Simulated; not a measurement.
# HfSeS monolayer, Janus under biaxial strain in the plane of the sheet, part 2 of 3

Wanted: the shifts of the zone-centre modes of HfSeS monolayer, Janus with strain.

DFT LDA, scalar-relativistic, plane waves, PAW; PAW set soft_1.

So far: Starting point; A rough relaxation first; Bringing the structure to rest.

### 4. Tight relaxation

Phonons need small forces and stress, so the relaxation is finished with tight tolerances on 12×12×1 k points.

The input, input.yaml:

```yaml
crystal:
  lattice:
    - [3.6190735974, 0.0, 0.0]
    - [-1.8095367987, 3.1342096735, 0.0]
    - [0.0, 0.0, 30.0]
  atoms:
    - { symbol: Hf, position: [0.0, 0.0, 0.3347765706] }
    - { symbol: S, position: [0.3333333333, 0.6666666667, 0.380857134] }
    - { symbol: Se, position: [0.6666666667, 0.3333333333, 0.2810329621] }
  periodic: [true, true, false]
kpoints:
  mp_grid: { grid: [12, 12, 1] }
hamiltonian:
  xc: lda
  pseudopotentials: { kind: paw, paw: { folder: soft_1 }, xc_functional: pbe }
scf:
  occupations: { method: fixed }
output:
  forces: true
  stress: true
  eigenvalues: true
  write_density: true
  write_potential: true
  elf: true
  volumetric_format: npy
relax:
  adjacent_minimum: "off"
  f_tol: 0.001
  max_steps: 60
  cell: { stress_2d_tol: 0.002 }
```

On the command line:

```console
$ dft run input.yaml --threads 8 --pin off --max-ram 16384MiB --backend cpu --events-out ev --progress --plain --runs-dir out
```

Numbers of over 12 decimals in the logs are rounded to 6 here.

Output:

```text
[...]
Crystal: 3 atoms, lattice volume = 340.288 Å³
Basis set: ecut = 420 eV, 6581 PW (Γ)
Bands: 29, of which v1, the nominal top of the filled ones, is band 24 counted from 1 (23 counted from 0)
Symmetry: 6 space group operations
[...]
k-points: 19 of 144 (time reversal used)
[...]
--- Relaxed structure (1 steps of the walk, 1 accepted, 1 SCFs on fresh bases) ---
[...]
cell:  # Å, volume = 340.2881 Å³
    - [3.619074, 0.0, 0.0]
    - [-1.809537, 3.134210, 0.0]
    - [0.0, 0.0, 30.0]
  atoms:
    - { symbol: Hf, position: [0.0, 0.0, 0.3347765706] }
    - { symbol: S, position: [0.333333, 0.666667, 0.380857134] }
    - { symbol: Se, position: [0.666667, 0.333333, 0.2810329621] }
[key lines of the parts left out:]
SCF converged after 11 iterations
Free energy (F): -21734.503954 eV
Fermi energy:    -5.795847 eV
P = ½ c Tr σ = -0.0004 N/m
```

It took 9.1 s on 8 threads of Arm Neoverse V1, shared host; peak memory 0.87 GiB; 67 s of CPU time.

Little changed from the start: no atom moved by 0.005 Å and no cell edge by 0.1 %.

ELF in the ac plane at fractional y = 0.000, with atoms of Hf within 0.2 Å of it. It is the smooth field of the valence electrons, not physical close to the nuclei.

Ten even steps from '_' (0.00) to '@' (0.76), each cell a mean:
```
____________________________
____________________________
____________________________
____________________________
____________________________
____________________________
____________________________
____________________________
____________________________
____________________________
____________________________
____________________________
____________________________
________..::------::..______
____..==##@@@@@@@@%%**--..__
%%%%##==--==****++----++##%%
****++====++####**++====++**
__..::++##%%@@@@@@%%##==::..
________..--====--::..______
____________________________
____________________________
____________________________
____________________________
____________________________
```
Columns run along a (3.6 Å), rows up along c (30.0 Å). Atoms in or near the plane, at fractional coordinates: Hf at (0.00, 0.33).

Valence density in the ac plane at fractional y = 0.000, with atoms of Hf within 0.2 Å of it. It is the smooth field of the valence electrons, not physical close to the nuclei.

Ten steps, logarithmic in the rise over the least value, from '0' (0 e/Å³) to '9' (22 e/Å³), each cell a mean:
```
00000000000000
00000000000000
00000000000000
00000000000000
00000000000000
00000000000000
00000000000000
00000000000000
00000000000000
00000000000000
00000000000000
00000000000000
00000000000000
00000000000000
00001111111000
98632111112479
87521111112357
00001111111000
00000000000000
00000000000000
00000000000000
00000000000000
00000000000000
00000000000000
```
Columns run along a (3.6 Å), rows up along c (30.0 Å). Atoms in or near the plane, at fractional coordinates: Hf at (0.00, 0.33).

Electrostatic potential energy in the ac plane at fractional y = 0.000, with atoms of Hf within 0.2 Å of it. With pseudopotentials it is smooth inside the atoms' cores, unlike the true potential.

Ten even steps from '_' (-19 eV) to '@' (0 eV), each cell a mean:
```
@@@@@@@@@@@@@@@@@@@@@@@@@@@@
@@@@@@@@@@@@@@@@@@@@@@@@@@@@
@@@@@@@@@@@@@@@@@@@@@@@@@@@@
@@@@@@@@@@@@@@@@@@@@@@@@@@@@
@@@@@@@@@@@@@@@@@@@@@@@@@@@@
@@@@@@@@@@@@@@@@@@@@@@@@@@@@
@@@@@@@@@@@@@@@@@@@@@@@@@@@@
@@@@@@@@@@@@@@@@@@@@@@@@@@@@
@@@@@@@@@@@@@@@@@@@@@@@@@@@@
@@@@@@@@@@@@@@@@@@@@@@@@@@@@
@@@@@@@@@@@@@@@@@@@@@@@@@@@@
@@@@@@@@@@@@@@@@@@@@@@@@@@@@
@@@@@@@@@@@@@@@@@@@@@@@@@@@@
@@@@@@@@@@@@@@@@@@@@@@@@@@@@
####%%%%%%##########%%%%####
______..--**####**++::______
......::==****##****==::....
%%%%%%%%%%##******##%%%%%%%%
@@@@@@@@@@@@@@@@@@@@@@@@@@@@
@@@@@@@@@@@@@@@@@@@@@@@@@@@@
@@@@@@@@@@@@@@@@@@@@@@@@@@@@
@@@@@@@@@@@@@@@@@@@@@@@@@@@@
@@@@@@@@@@@@@@@@@@@@@@@@@@@@
@@@@@@@@@@@@@@@@@@@@@@@@@@@@
```
Columns run along a (3.6 Å; values clipped at the 3rd and 97th percentile), rows up along c (30.0 Å). Atoms in or near the plane, at fractional coordinates: Hf at (0.00, 0.33).

The largest force component left is 0.22 meV/Å, within the tolerances set.

### 5. Modes at rest

Phonons follow from the second derivative of the energy, found here by linear response.

The modes at rest are the reference of the series.

input.yaml, as its differences from that of step 4:

```diff
@@ -18,13 +18,4 @@
 output:
-  forces: true
-  stress: true
   eigenvalues: true
-  write_density: true
-  write_potential: true
-  elf: true
-  volumetric_format: npy
-relax:
-  adjacent_minimum: "off"
-  f_tol: 0.001
-  max_steps: 60
-  cell: { stress_2d_tol: 0.002 }
+phonons:
+  method: dfpt
```

Output:

```text
[...]
Crystal: 3 atoms, lattice volume = 340.288 Å³
Basis set: ecut = 420 eV, 6581 PW (Γ), exchange–correlation on 50×50×432 points (8 copies of the dense FFT grid, shifted against one another)
Bands: 29, of which v1, the nominal top of the filled ones, is band 24 counted from 1 (23 counted from 0)
Symmetry: 6 space group operations
k-points: 43 of 144 (irreducible under 2 space group operations, time reversal used)
[...]
SCF iter   1: F=—  HF=-21735.221775 eV  |F-HF|=—  |Δ(HF+E_count)|=         —  Δρ=2.04e-2  dr2=2.13e0  ethr=3.10e-3  ⟨swp⟩=6.9  Hψ=5916  notcnv=0  defer=121
[...]
SCF iter  14: F=-21734.503909 eV  HF=-21734.503909 eV  |F-HF|=1.31e-10  |Δ(HF+E_count)|=  1.46e-11  Δρ=4.39e-8  dr2=1.49e-11  ethr=1.00e-12  ⟨swp⟩=26.2  Hψ=12669  notcnv=0
SCF 1 converged in 14 iterations: F = -21734.503909 eV  dr2 = 1.49e-11
[...]
DFPT response loops at Γ: preconditioner auto → none (the input reference at scf.mixing.eps_inf says where Resta's filter doesn't serve); β = 0.50; Broyden in place of MSR1
SCF converged after 14 iterations
Free energy (F): -21734.503909 eV
[...]
Internal energy: -21734.503909 eV  (E = F + TS)
E sigma→0 (E₀):  -21734.503909 eV
Fermi energy:    -5.795895 eV
[...]
--- Band table (eV; the first three rows and the last of 43) ---
  k-point 0: bands = [... 20 lower, -8.8479, -7.2301, -5.7959, -5.7959, -4.3724, -4.3724, -3.7506, -1.2700, ... 1 higher]
  k-point 1: bands = [... 20 lower, -8.8091, -7.0457, -6.4375, -6.0657, -4.3323, -4.0586, -3.5387, -1.1437, ... 1 higher]
  k-point 2: bands = [... 20 lower, -8.7190, -7.6329, -6.7404, -6.5071, -4.5312, -3.5039, -3.1597, -1.5377, ... 1 higher]
  k-point 42: bands = [... 20 lower, -9.0687, -8.4801, -8.2818, -7.4812, -3.8381, -3.3089, -2.2548, -1.1472, ... 1 higher]
--- Phonons (Γ-DFPT): 6 representative perturbations + reference, on 43 of 144 k-points (Σ response iterations 27) ---
  k mesh reduced under 2 symmetry operations, with k and −k counted as one. Each operation leaves every solved perturbation unchanged. A smaller set is not used because it would not reduce the number of displacements times k-points to solve
  ASR residual: 1.783e-4 → 0.000e0 eV/Å²; symmetrization residual: 2.523e-5 eV/Å²
  ASR residual per site (eV/Å²): 2.57e-5 1.78e-4 7.60e-5
  Γ frequencies (cm⁻¹): 0.00 0.00 0.00 109.08 109.08 222.66 230.74 230.74 312.24
  non-analytic LO–TO correction: not included (Born effective charges unavailable; polar crystals: no LO–TO splitting at Γ)
```

It took 59 s on 8 threads; peak memory 1.8 GiB; 7.3 min of CPU time.

Numbers from this step:

| Item | Value |
| --- | --- |
| sum-rule residual before enforcement | 1.78e-4 eV/Å² |
| point group | 3m |
| highest optical mode at the zone centre (no LO-TO term) | 312.2 cm⁻¹ |
| lowest optical zone-centre mode | 109.1 cm⁻¹ |

Without the LO-TO term. Patterns of degenerate modes are one choice out of their space. Modes at Γ, with each element's share of the kinetic energy:

```
mode  frequency (cm⁻¹)  symmetry  Hf %  S %  Se %
   1               0.0  acoustic    62   11    27
   2               0.0  acoustic    62   11    27
   3               0.0  acoustic    62   11    27
   4             109.1         E    35    3    62
   5             109.1         E    35    3    62
   6             222.7        A1    24    3    73
   7             230.7         E     3   86    11
   8             230.7         E     3   86    11
   9             312.2        A1    14   86     0
```

Displacements in mode 4 (109.1 cm⁻¹), the largest set to 1:
```
Hf1  0.00 -0.50  0.00
S2   0.00  0.34  0.00
Se3  0.00  1.00  0.00
```

Displacements in mode 9 (312.2 cm⁻¹), the largest set to 1:
```
Hf1  0.00  0.00 -0.17
S2   0.00  0.00  1.00
Se3  0.00  0.00 -0.01
```

Before it was imposed, the acoustic sum rule was missed by 1.8e-4 eV/Å². Small misses are needed for a sound result but don't prove that mesh and cutoff are converged. The lowest optical mode is real, 109 cm⁻¹.

### 6. Relaxation of a member: biaxial strain of +5 % in the plane of the sheet

The cell takes a biaxial strain of +5 % in the plane of the sheet. The cell is held, and the atoms relax in it.

input.yaml, the sections that differ from step 5:

```yaml
crystal:
  lattice:
    - [3.8000272772, 0.0, 0.0]
    - [-1.9000136386, 3.2909201571, 0.0]
    - [0.0, 0.0, 30.0]
  atoms:
    - { symbol: Hf, position: [0.0, 0.0, 0.3349014163] }
    - { symbol: S, position: [0.3333333333, 0.6666666667, 0.3785133976] }
    - { symbol: Se, position: [0.6666666667, 0.3333333333, 0.2832518528] }
  periodic: [true, true, false]
scf:
  occupations: { method: gaussian, width: 0.02 }
output:
  forces: true
  stress: true
  eigenvalues: true
relax:
  adjacent_minimum: "off"
  f_tol: 0.001
  max_steps: 60
# kpoints, hamiltonian: as in step 5
# phonons: removed
```

Output:

```text
[...]
--- Relaxed structure (5 steps of the walk, 4 accepted, 0 SCFs on fresh bases) ---
  F+E_penalty+E_count = -21734.35262237 eV   max|allowed force component| = 1.258e-4 eV/Å
  cell:  # Å, volume = 375.1676 Å³
    - [3.800027, 0.0, 0.0]
    - [-1.900014, 3.290920, 0.0]
    - [0.0, 0.0, 30.0]
  atoms:
    - { symbol: Hf, position: [0, 0, 0.334934] }
    - { symbol: S, position: [0.333333, 0.666667, 0.377898] }
    - { symbol: Se, position: [0.666667, 0.333333, 0.283835] }
[key lines of the parts left out:]
SCF converged after 4 iterations
Free energy (F): -21734.352622 eV
Fermi energy:    -5.643596 eV
P = ½ c Tr σ = -3.8508 N/m
```

The job ended after 16 s (8 threads; peak memory 0.95 GiB).

Step by step:

| step | energy less that of the first step (eV) | largest force component (eV/Å) |
| --- | --- | --- |
| 1 | 0.0000 | 0.1839 |
| 2 | 0.0074 | 0.4010 |
| 3 | -0.0032 | 0.0241 |
| 4 | -0.0032 | 0.0019 |
| 5 | -0.0032 | 0.0001 |

Relaxation step 2 was tried and not accepted.

The run keeps the 6 symmetry operations that it works with, so distortions that break them were not tested.

The atoms that moved most (Å):

```
atom     dx     dy      dz  length
  S2  0.000  0.000  -0.018   0.018
 Se3  0.000  0.000   0.017   0.017
```

Final coordinates:

```
Hf S Se
1.0
     3.80003    0.00000    0.00000
    -1.90001    3.29092    0.00000
     0.00000    0.00000   30.00000
Hf S Se
1 1 1
Direct
  0.00000 0.00000 0.33493
  0.33333 0.66667 0.37790
  0.66667 0.33333 0.28383
```

This step gave:

| Property | Result |
| --- | --- |
| gap on the k-mesh | 1.139 eV |
| area per atom | 4.169 Å² |

The largest force component left is 0.26 meV/Å.

### 7. Modes of this member: biaxial strain of +5 % in the plane of the sheet

The zone-centre modes follow for biaxial strain of +5 % in the plane of the sheet.

input.yaml, the sections that differ from step 6:

```yaml
crystal:
  lattice:
    - [3.8000272772, 0.0, 0.0]
    - [-1.9000136386, 3.2909201571, 0.0]
    - [0.0, 0.0, 30.0]
  atoms:
    - { symbol: Hf, position: [0.0, 0.0, 0.3349339563] }
    - { symbol: S, position: [0.3333333333, 0.6666666667, 0.3778980855] }
    - { symbol: Se, position: [0.6666666667, 0.3333333333, 0.2838346249] }
  periodic: [true, true, false]
scf:
  occupations: { method: fixed }
output:
  eigenvalues: true
phonons:
  method: dfpt
# kpoints, hamiltonian: as in step 6
# relax: removed
```

Output:

```text
[...]
Crystal: 3 atoms, lattice volume = 375.168 Å³
Basis set: ecut = 420 eV, 7313 PW (Γ), exchange–correlation on 54×54×432 points (8 copies of the dense FFT grid, shifted against one another)
Bands: 29, of which v1, the nominal top of the filled ones, is band 24 counted from 1 (23 counted from 0)
Symmetry: 6 space group operations
k-points: 43 of 144 (irreducible under 2 space group operations, time reversal used)
[...]
SCF iter   1: F=—  HF=-21735.196268 eV  |F-HF|=—  |Δ(HF+E_count)|=         —  Δρ=2.07e-2  dr2=2.66e0  ethr=3.10e-3  ⟨swp⟩=6.4  Hψ=5699  notcnv=0  defer=119
[...]
SCF iter  15: F=-21734.352570 eV  HF=-21734.352570 eV  |F-HF|=6.55e-11  |Δ(HF+E_count)|=  4.37e-11  Δρ=3.94e-8  dr2=7.43e-12  ethr=1.00e-12  ⟨swp⟩=7.2  Hψ=7354  notcnv=0
SCF 1 converged in 15 iterations: F = -21734.352570 eV  dr2 = 7.43e-12
[...]
SCF converged after 15 iterations
Free energy (F): -21734.352570 eV
[...]
Internal energy: -21734.352570 eV  (E = F + TS)
E sigma→0 (E₀):  -21734.352570 eV
Fermi energy:    -6.213186 eV
[...]
--- Band table (eV; the first three rows and the last of 43) ---
  k-point 0: bands = [... 20 lower, -9.2290, -7.0244, -6.2132, -6.2132, -4.6599, -4.6599, -3.8015, -1.5147, ... 1 higher]
  k-point 1: bands = [... 20 lower, -9.1879, -6.9150, -6.7294, -6.4367, -4.5962, -4.3950, -3.5772, -1.4286, ... 1 higher]
  k-point 2: bands = [... 20 lower, -9.0819, -7.7629, -6.8359, -6.6325, -4.6841, -3.8967, -3.2050, -1.8157, ... 1 higher]
  k-point 42: bands = [... 20 lower, -9.1650, -8.3703, -8.1836, -7.3564, -4.1117, -3.4371, -3.0522, -1.4256, ... 1 higher]
[...]
ASR residual: 8.098e-5 → 0.000e0 eV/Å²; symmetrization residual: 3.166e-5 eV/Å²
  ASR residual per site (eV/Å²): 8.10e-5 2.04e-5 3.50e-5
  Γ frequencies (cm⁻¹): 0.00 0.00 0.00 103.35 103.35 202.68 222.08 222.08 280.12
[...]
```

Run time: 62 s. Hardware: 8 threads; peak memory 2 GiB; 7.7 min of CPU time.

This step gave:

```
sum-rule residual before enforcement                    : 8.10e-5 eV/Å²
highest optical mode at the zone centre (no LO-TO term) : 280.1 cm⁻¹
lowest optical zone-centre mode                         : 103.3 cm⁻¹
```

Without the LO-TO term. Patterns of degenerate modes are one choice out of their space. The modes at Γ (shares of kinetic energy by element, %):

```
mode  frequency (cm⁻¹)  symmetry  Hf %  S %  Se %
   1               0.0  acoustic    62   11    27
   2               0.0  acoustic    62   11    27
   3               0.0  acoustic    62   11    27
   4             103.3         E    37    5    58
   5             103.3         E    37    5    58
   6             202.7        A1    25    2    73
   7             222.1         E     2   84    14
   8             222.1         E     2   84    14
   9             280.1        A1    13   87     0
```

Displacements in mode 4 (103.3 cm⁻¹), the largest set to 1:
```
Hf1  0.00 -0.53  0.00
S2   0.00  0.47  0.00
Se3  0.00  1.00  0.00
```

Displacements in mode 7 (222.1 cm⁻¹), the largest set to 1:
```
Hf1  0.00 -0.06  0.00
S2   0.00  1.00  0.00
Se3  0.00 -0.26  0.00
```

The lowest optical mode is real, 103 cm⁻¹, and the highest lies at 280.1 cm⁻¹.

For the highest optical mode at the zone centre (no LO-TO term), step 5 gave 312 cm⁻¹; this run, with strain 5 %, gives 280 cm⁻¹ (-10 %).

[end of part 2 of 3]

[Logs are printed without paths, hosts, clocks, repeated set-up lines and the standing remarks that a program may print on its own settings, such as how far it seeks lower states.]

[Hosts, paths, dates, database ids (printed as entryN), source tags and the programs' standing remarks are cut or masked in the printed files.]
